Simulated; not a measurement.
# How settings change the result for random rutile alloy of IrO2 and SiO2 (96 atoms)

One fixed geometry of random rutile alloy of IrO2 and SiO2 (96 atoms) is solved on a ladder of settings. A setting counts as converged where the r.m.s. difference of forces stays under 1 % of the r.m.s. force.

Program: an electronic-structure code. Level of theory: Kohn-Sham DFT, PBE, PAW (set soft_2), plane waves. Results are calculated unless marked as measured.

This is a report of a sequence of runs, with most program output left out.

### Step 1. The starting structure

The cell holds 96 atoms: 8 Si, 64 O and 24 Ir. Cell: a = 8.837 Å, b = 8.837 Å, c = 12.127 Å, α = 90.0°, β = 90.0°, γ = 90.0°. It derives from IrO2 (rutile) and SiO2, repeated 2×2×4. Rutile IrO2, 2 x 2 x 4 conventional cells, 8 of 32 Ir sites given to Si at random (x = 0.250), lattice by Vegard's rule (cell 4.418, 4.418, 3.032, 90, 90, 90); every coordinate displaced by a Gaussian of 0.07 Å.

What the set-up can't give: The host structure and its lattice constant were typed by rule, without a check against the phase diagram. The main run has no spin polarisation, so moments on Ir can't form in it, and no Hubbard term. The levels lack spin–orbit coupling, which is large for the heavy elements here.

### Step 2. Plane-wave single point

The first run fixes the reference, at a cutoff of 420 eV.

Contents of input.yaml:

```yaml
crystal:
  lattice:
    - [8.8366, 0.0, 0.0]
    - [0.0, 8.8366, 0.0]
    - [0.0, 0.0, 12.1268]
  atoms:
    - { symbol: Si, position: [0.01672, 0.01678, 0.00278] }
    - { symbol: Si, position: [0.24928, 0.247, 0.12537] }
    - { symbol: O, position: [0.14623, 0.14466, 0.98904] }
    - { symbol: O, position: [0.33635, 0.35709, 0.00576] }
    - { symbol: O, position: [0.10508, 0.40732, 0.13195] }
    - { symbol: O, position: [0.40597, 0.09792, 0.12951] }
    - { symbol: Ir, position: [0.00011, 0.00449, 0.25308] }
    - { symbol: Ir, position: [0.25412, 0.24273, 0.36624] }
    - { symbol: O, position: [0.15081, 0.15147, 0.25611] }
    - { symbol: O, position: [0.33481, 0.3356, 0.246] }
    - { symbol: O, position: [0.08319, 0.39379, 0.37023] }
    - { symbol: O, position: [0.40755, 0.08809, 0.38102] }
    - { symbol: Ir, position: [0.98786, 0.99504, 0.50385] }
    - { symbol: Ir, position: [0.25499, 0.23662, 0.62998] }
    - { symbol: O, position: [0.14055, 0.1399, 0.5108] }
    - { symbol: O, position: [0.34555, 0.3631, 0.5111] }
    - { symbol: O, position: [0.08678, 0.41385, 0.62264] }
    - { symbol: O, position: [0.40053, 0.09559, 0.61889] }
    - { symbol: Si, position: [0.011, 0.00869, 0.75083] }
    - { symbol: Ir, position: [0.25766, 0.23075, 0.8732] }
    - { symbol: O, position: [0.15103, 0.15147, 0.74905] }
    - { symbol: O, position: [0.33755, 0.34666, 0.75491] }
    - { symbol: O, position: [0.10329, 0.3883, 0.86672] }
    - { symbol: O, position: [0.40666, 0.08436, 0.88156] }
    - { symbol: Si, position: [0.99555, 0.49091, 0.00091] }
    - { symbol: Si, position: [0.26266, 0.73503, 0.11764] }
    - { symbol: O, position: [0.15808, 0.66133, 0.0034] }
    - { symbol: O, position: [0.35132, 0.84605, 0.00391] }
    - { symbol: O, position: [0.08536, 0.91291, 0.11884] }
    - { symbol: O, position: [0.41035, 0.60254, 0.12158] }
    - { symbol: Ir, position: [0.01068, 0.50009, 0.25256] }
    - { symbol: Si, position: [0.24992, 0.74935, 0.38593] }
    - { symbol: O, position: [0.14218, 0.64873, 0.24776] }
    - { symbol: O, position: [0.35179, 0.84694, 0.25198] }
    - { symbol: O, position: [0.09949, 0.8969, 0.36906] }
    - { symbol: O, position: [0.39469, 0.58526, 0.37729] }
    - { symbol: Ir, position: [0.98933, 0.49247, 0.49818] }
    - { symbol: Ir, position: [0.25566, 0.75279, 0.62345] }
    - { symbol: O, position: [0.15291, 0.63657, 0.50419] }
    - { symbol: O, position: [0.35005, 0.85781, 0.48736] }
    - { symbol: O, position: [0.10681, 0.90696, 0.62809] }
    - { symbol: O, position: [0.419, 0.59442, 0.62943] }
    - { symbol: Ir, position: [0.00856, 0.50785, 0.74885] }
    - { symbol: Ir, position: [0.24838, 0.75492, 0.86781] }
    - { symbol: O, position: [0.14836, 0.65859, 0.74313] }
    - { symbol: O, position: [0.3356, 0.8473, 0.75437] }
    - { symbol: O, position: [0.09859, 0.89145, 0.8606] }
    - { symbol: O, position: [0.41012, 0.59754, 0.8864] }
    - { symbol: Ir, position: [0.49787, 0.99857, 0.99931] }
    - { symbol: Ir, position: [0.75186, 0.25712, 0.13045] }
    - { symbol: O, position: [0.65412, 0.14287, 0.00158] }
    - { symbol: O, position: [0.84444, 0.35029, 0.99075] }
    - { symbol: O, position: [0.58901, 0.40504, 0.12101] }
    - { symbol: O, position: [0.90418, 0.09208, 0.12545] }
    - { symbol: Ir, position: [0.50642, 0.99535, 0.24585] }
    - { symbol: Ir, position: [0.75203, 0.25799, 0.37357] }
    - { symbol: O, position: [0.66635, 0.14316, 0.24748] }
    - { symbol: O, position: [0.84882, 0.33196, 0.2479] }
    - { symbol: O, position: [0.58914, 0.39937, 0.37722] }
    - { symbol: O, position: [0.90054, 0.09104, 0.38304] }
    - { symbol: Ir, position: [0.4975, 0.01958, 0.49471] }
    - { symbol: Ir, position: [0.75058, 0.25317, 0.63432] }
    - { symbol: O, position: [0.64238, 0.14989, 0.49557] }
    - { symbol: O, position: [0.85249, 0.35966, 0.49872] }
    - { symbol: O, position: [0.61159, 0.41163, 0.63028] }
    - { symbol: O, position: [0.88963, 0.09405, 0.62194] }
    - { symbol: Ir, position: [0.50768, 0.98702, 0.7512] }
    - { symbol: Ir, position: [0.74024, 0.254, 0.86854] }
    - { symbol: O, position: [0.65663, 0.14609, 0.74429] }
    - { symbol: O, position: [0.84878, 0.34759, 0.74872] }
    - { symbol: O, position: [0.60955, 0.40312, 0.87704] }
    - { symbol: O, position: [0.90685, 0.08874, 0.86869] }
    - { symbol: Ir, position: [0.49436, 0.50601, 0.00561] }
    - { symbol: Ir, position: [0.75759, 0.75792, 0.12745] }
    - { symbol: O, position: [0.66219, 0.6622, 0.99994] }
    - { symbol: O, position: [0.85472, 0.85139, 0.99681] }
    - { symbol: O, position: [0.59032, 0.9058, 0.12365] }
    - { symbol: O, position: [0.90082, 0.59085, 0.12674] }
    [... 12 atom lines left out ...]
    - { symbol: Ir, position: [0.48903, 0.50261, 0.74712] }
    - { symbol: Ir, position: [0.74811, 0.75295, 0.87705] }
    - { symbol: O, position: [0.64948, 0.64518, 0.75974] }
    - { symbol: O, position: [0.8434, 0.84627, 0.74723] }
    - { symbol: O, position: [0.61031, 0.91277, 0.88529] }
    - { symbol: O, position: [0.91471, 0.59926, 0.88139] }
kpoints:
  mp_grid: { grid: [2, 2, 1] }
hamiltonian:
  xc: pbe
scf:
  occupations: { method: gaussian, width: 0.025 }
output:
  forces: true
  stress: true
  populations: intrinsic
  dos:
    method: { smearing: { sigma: 0.1 } }
    de: 0.1
    projected: { site_lists: { Ir: [Ir], O: [O], Si: [Si] } }
  eigenvalues: true
  write_density: true
  write_potential: true
  volumetric_format: npy
  elf: true
```

The run is started by

```bash
$ dft run input.yaml --threads 4 --pin off --max-ram 8192MiB --backend cpu --events-out ev --progress --plain --runs-dir out
```

It took 2.2 min on 4 threads of Arm Neoverse V2, shared host; peak memory 4.9 GiB; 8.5 min of CPU time.

The program notes that it cut back its work space to fit the memory limit.

The run gave:

| Quantity | Value |
| --- | --- |
| free energy | -327775.6281 eV |
| free energy per atom | -3414.3295 eV/atom |
| SCF cycles | 15 |
| pressure | 25.24 GPa |
| r.m.s. force component | 2.87 eV/Å |
| longest force | 11.19 eV/Å |
| Fermi energy | 14.42 eV |
| levels partly filled by over 2 per cent | 7 |

The r.m.s. force component of 2.9 eV/Å and the pressure of 25 GPa set the scale for the differences below.

### Step 3. K-mesh 3×3×2

A denser mesh tests the sampling of the Brillouin zone.

input.yaml, as its differences from that of step 2:

```diff
@@ -8,3 +8,3 @@
 kpoints:
-  mp_grid: { grid: [2, 2, 1] }
+  mp_grid: { grid: [3, 3, 2] }
 hamiltonian:
@@ -22,5 +22 @@
   eigenvalues: true
-  write_density: true
-  write_potential: true
-  volumetric_format: npy
-  elf: true
```

It took 8.3 min on 4 threads; peak memory 4.6 GiB.

Forces differ from the reference by 34 meV/Å r.m.s., 1.2 % of their size, over a tolerance of 1 %; the energy by -0.052 meV/atom. It took 8.3 min and 14 cycles; the reference's time can't be set against it, since the two runs asked for unlike analyses. This is the tighter run, so the reference isn't converged in this setting (nor is this run shown to be).

### Step 4. Dispersion D4

Semilocal functionals miss long-range dispersion, so a term for it is added. Such a term doesn't depend on the density, so the levels stay.

This step: Kohn-Sham DFT, PBE+D4, PAW (set soft_2), plane waves.

input.yaml, the sections that differ from step 3:

```yaml
kpoints:
  mp_grid: { grid: [2, 2, 1] }
hamiltonian:
  xc: pbe
  dispersion: d4
output:
  forces: true
  stress: true
  populations: intrinsic
  dos:
    method: { smearing: { sigma: 0.08 } }
    de: 0.1
    projected: { site_lists: { Ir: [Ir], O: [O], Si: [Si] } }
  eigenvalues: true
# crystal, scf: as in step 3
```

Wall time 1.8 min (4 threads); peak memory 4.9 GiB.

Forces differ from the reference by 5.0 meV/Å r.m.s., 0.17 % of their size; the pressure by -4.6 GPa.

### Step 5. Cutoff 350 eV

A lower cutoff means fewer plane waves; the question is what that does to the forces. It goes from 420 to 350 eV.

This step: Kohn-Sham DFT, PBE, PAW (set soft_2), plane waves.

input.yaml, as its differences from that of step 4:

```diff
@@ -11,3 +11,2 @@
   xc: pbe
-  dispersion: d4
 scf:
@@ -17,3 +16,3 @@
   stress: true
-  populations: intrinsic
+  populations: true
   dos:
@@ -23 +22,3 @@
   eigenvalues: true
+basis:
+  ecutwfc: "350 eV"
```

Wall time 88 s (4 threads); peak memory 5.7 GiB; 5.7 min of CPU time.

The program notes that the cutoff lies under the one recommended for these potentials.

Forces differ from the reference by 12 meV/Å r.m.s., 0.43 % of their size, within a tolerance of 1 %; the energy by +62 meV/atom and the pressure by -0.19 GPa.

### Step 6. Cutoff 200 eV

A lower cutoff means fewer plane waves; the question is what that does to the forces. It goes from 420 to 200 eV.

input.yaml, as its differences from that of step 5:

```diff
@@ -23,2 +23,2 @@
 basis:
-  ecutwfc: "350 eV"
+  ecutwfc: "200 eV"
```

The job ended after 41 s (4 threads; peak memory 3 GiB; 2.7 min of CPU time).

Forces differ from the reference by 1009 meV/Å r.m.s., 35 % of their size, far over a tolerance of 1 %; the energy by +6612 meV/atom and the pressure by +25 GPa. The setting is coarser than the default on purpose.

### Step 7. Cost against change

Differences are against the plane-wave reference (Kohn-Sham DFT, PBE, PAW (set soft_2), plane waves), whose r.m.s. force component is 2.87 eV/Å. Energies are set beside the reference only for runs with its functional, potentials and electron count. The program adds a Pulay correction for the finite basis to its stress, so pressure follows the cutoff otherwise than in a code without one. Times are for 4 threads of Arm Neoverse V2, shared host. The reference's time includes ELF and grids, which some other runs skip.

```
          run  Δ force, r.m.s. (meV/Å)  share of r.m.s. force (%)  Δ energy (meV/atom)  Δ pressure (GPa)  cycles     time  host memory (GiB)
    reference                        -                          -                    -                 -      15  2.2 min                4.9
 k-mesh 3×3×2                     33.7                       1.17              -0.0519           -0.0108      14  8.3 min                4.6
dispersion D4                     5.01                      0.174                    -             -4.61      15  1.8 min                4.9
cutoff 350 eV                     12.5                      0.434                 61.8            -0.188      15     88 s                5.7
cutoff 200 eV                     1009                       35.1                 6612              24.7      11     41 s                3.0
```

### Step 8. The reference in detail

With the settings judged, the reference run is read for its physics.

Length of the force by element:

```csv
element,coordination,atoms,mean length of the force (eV/Å),spread,least,most
Ir,all,24,6.03,2.65,2.65,11.2
O,all,64,4.04,1.86,1.29,9.84
Si,all,8,2.35,1.44,0.923,4.99
```

Intrinsic-atomic-orbital charges by element:

| element | coordination | atoms | mean charge (e) | spread | least | most |
| --- | --- | --- | --- | --- | --- | --- |
| Ir | all | 24 | 1.41 | 0.0738 | 1.26 | 1.57 |
| O | all | 64 | -0.709 | 0.052 | -0.804 | -0.609 |
| Si | all | 8 | 1.44 | 0.0361 | 1.40 | 1.50 |

States in the cell by windows of 1 eV, zero at the Fermi level; the larger projections on atomic orbitals stand beside the total:

```csv
from (eV),to (eV),total,O p,Ir d
-14,-12,0.0,0.0,0.0
-12,-11,1.2,0.7,0.3
-11,-10,20.3,12.1,4.6
-10,-9,42.0,25.7,12.5
-9,-8,56.5,35.7,16.3
-8,-7,48.0,32.5,11.4
-7,-6,52.9,38.0,10.8
-6,-5,58.1,44.1,10.9
-5,-4,55.5,45.3,7.8
-4,-3,41.2,35.1,4.9
-3,-2,30.8,12.3,17.2
-2,-1,61.7,16.2,43.1
-1,0,37.3,14.4,21.6
0,1,22.3,9.4,12.2
1,2,9.6,1.7,5.2
2,3,32.7,8.2,16.8
3,4,31.1,10.7,14.2
4,5,28.5,10.9,11.8
```

Between -26 and -14 eV lie 128 more states.

The stored curve holds about 634 of the 824 electrons; the rest, give or take the few that broadening carries across the Fermi level, lie in deeper levels below its range.

The levels nearest the highest filled one (over half full), pooled over k-points and spins:

```
level less the highest filled one (eV)  occupation
                               -0.0789           2
                               -0.0396        1.98
                               -0.0245        1.87
                               -0.0216        1.82
                                -0.007        1.40
                                     0        1.10
                                 0.003       0.968
                                0.0132       0.534
                                0.0212       0.284
                                0.0427       0.022
                                0.0484       0.009
                                0.0501       0.007
```

Valence density in the ab plane at fractional z = 0.001, with atoms of Si and O and Ir within 0.2 Å of it. It is the smooth field of the valence electrons, not physical close to the nuclei.

Ten even steps from '_' (0.0 e/Å³) to '@' (8.9 e/Å³), each cell a mean:
```
____________________::**@@%%==____________________
________________......::====..____________....____
______________..==++::..________________--**==..__
______________::**##--__________________==##++..__
______________..--==..__________________::==--____
__________________..______________________________
______::--..__________________..--::..____________
____::**##--__________________--##**::____________
____..++**--__________________--**++..____________
______..::..__________::::::__..::..______________
____________________::**%%**::____________________
____________________--%%@@@@==____________________
____________________::++%%##--____________________
______________..::....::----..__________......____
______________--**==..________________..==++--..__
______________==##**..________________..++##==..__
______________..--::____________________::--::____
__________________________________________________
______....____________________......______________
____::++==..__________________--++==..____________
____--****::________________..==##++..____________
____::----..__________..::....::==--______________
______..____________..++##++::..__________________
____________________::%%@@@@==____________________
```
Columns run along a (8.8 Å), rows up along b (8.8 Å). Atoms in or near the plane, at fractional coordinates: Si at (0.02, 0.02), O at (0.15, 0.14), O at (0.34, 0.36), Si at (0.00, 0.49), O at (0.16, 0.66), O at (0.35, 0.85), Ir at (0.50, 0.00), O at (0.65, 0.14), O at (0.84, 0.35), Ir at (0.49, 0.51), O at (0.66, 0.66), O at (0.85, 0.85).

ELF in the ab plane at fractional z = 0.001, with atoms of Si and O and Ir within 0.2 Å of it. It is the smooth field of the valence electrons, not physical close to the nuclei.

Values, 13 rows by 16 columns, each cell a mean:
```
0.22 0.23 0.12 0.04 0.31 0.50 0.37 0.50 0.65 0.54 0.17 0.04 0.32 0.62 0.65 0.51
0.16 0.10 0.03 0.13 0.71 0.64 0.70 0.38 0.34 0.20 0.05 0.09 0.65 0.64 0.74 0.62
0.04 0.13 0.22 0.14 0.44 0.68 0.78 0.42 0.06 0.09 0.18 0.12 0.36 0.65 0.78 0.48
0.16 0.71 0.74 0.59 0.21 0.24 0.24 0.07 0.11 0.61 0.72 0.58 0.19 0.17 0.21 0.06
0.28 0.78 0.59 0.74 0.42 0.04 0.11 0.26 0.26 0.66 0.59 0.73 0.40 0.03 0.04 0.09
0.34 0.66 0.68 0.57 0.16 0.10 0.42 0.65 0.54 0.32 0.54 0.55 0.16 0.04 0.17 0.24
0.28 0.35 0.18 0.06 0.17 0.26 0.39 0.58 0.59 0.58 0.20 0.05 0.13 0.28 0.36 0.23
0.28 0.28 0.08 0.20 0.77 0.73 0.57 0.37 0.54 0.32 0.09 0.10 0.65 0.77 0.79 0.58
0.13 0.06 0.03 0.21 0.71 0.56 0.77 0.33 0.13 0.06 0.03 0.13 0.66 0.59 0.77 0.55
0.07 0.32 0.39 0.19 0.25 0.52 0.46 0.12 0.04 0.25 0.38 0.19 0.22 0.53 0.56 0.20
0.35 0.79 0.68 0.66 0.19 0.06 0.05 0.09 0.22 0.72 0.64 0.66 0.23 0.05 0.04 0.05
0.39 0.80 0.70 0.76 0.24 0.05 0.23 0.46 0.37 0.57 0.65 0.79 0.35 0.03 0.11 0.20
0.24 0.39 0.52 0.32 0.05 0.13 0.49 0.66 0.55 0.43 0.37 0.33 0.07 0.06 0.21 0.19
```
Columns run along a (8.8 Å), rows up along b (8.8 Å). Atoms in or near the plane, at fractional coordinates: Si at (0.02, 0.02), O at (0.15, 0.14), O at (0.34, 0.36), Si at (0.00, 0.49), O at (0.16, 0.66), O at (0.35, 0.85), Ir at (0.50, 0.00), O at (0.65, 0.14), O at (0.84, 0.35), Ir at (0.49, 0.51), O at (0.66, 0.66), O at (0.85, 0.85).

Mean intrinsic-atomic-orbital charges: Ir +1.41, O -0.71, Si +1.44 e. Within 0.4 eV of the Fermi level the largest share is Ir d (56 % of the projected weight).

(Continued in part 2 of 2.)

[Logs are printed without paths, hosts, clocks, repeated set-up lines and the standing remarks that a program may print on its own settings, such as how far it seeks lower states.]

[Hosts, paths, dates, database ids (printed as entryN), source tags and the programs' standing remarks are cut or masked in the printed files.]
